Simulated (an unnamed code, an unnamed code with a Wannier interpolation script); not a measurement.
An input for the unnamed code (GaN (honeycomb monolayer)):

```yaml
crystal:
  lattice:
    - [3.2121510414, 0.0, 0.0]
    - [-1.6060755207, 2.7818044026, 0.0]
    - [0.0, 0.0, 23.2]
  atoms:
    - { symbol: Ga, position: [0.3333333333, 0.6666666667, 0.4999999338] }
    - { symbol: "N", position: [0.6666666667, 0.3333333333, 0.5000000662] }
  periodic: [true, true, false]
kpoints:
  mp_grid: { grid: [12, 12, 1] }
hamiltonian:
  xc: pbe
scf:
  occupations: { method: fixed }
gw:
  n_empty_bands: 156
  ecut_chi: 48
  qp_bands: [v3, c2]
  screening: { model: godby_needs }
```

```sh
dft run input.yaml --threads 12 --pin off --max-ram 27648MiB --backend cpu --events-out ev --progress --plain --runs-dir out
```

Estimate wall time and host memory on 12 threads of Intel Xeon 6975P-C (Granite Rapids), shared host.

It took 41 s; on shared hardware allow 20 s to 82 s. Peak host memory was 2.4 GiB. The sizes that set the cost: 4085 plane waves a state, 19 irreducible k points, 165 bands summed, 153 plane waves in the screening and 6 SCF cycles.

The screening grows as filled bands × empty bands × pairs of k points, times the square of the screening basis for the matrix.

[Paths, hosts, dates, memory and timing lines, banners, echoed tables and standing remarks are left out of the program output.]

[Logs are printed without paths, hosts, clocks, repeated set-up lines and the standing remarks that a program may print on its own settings, such as how far it seeks lower states.]

[Runs of the session that timed out or met a known fault of the program may be left out.]

[Hosts, paths, dates, database ids (printed as entryN), source tags and the programs' standing remarks are cut or masked in the printed files.]
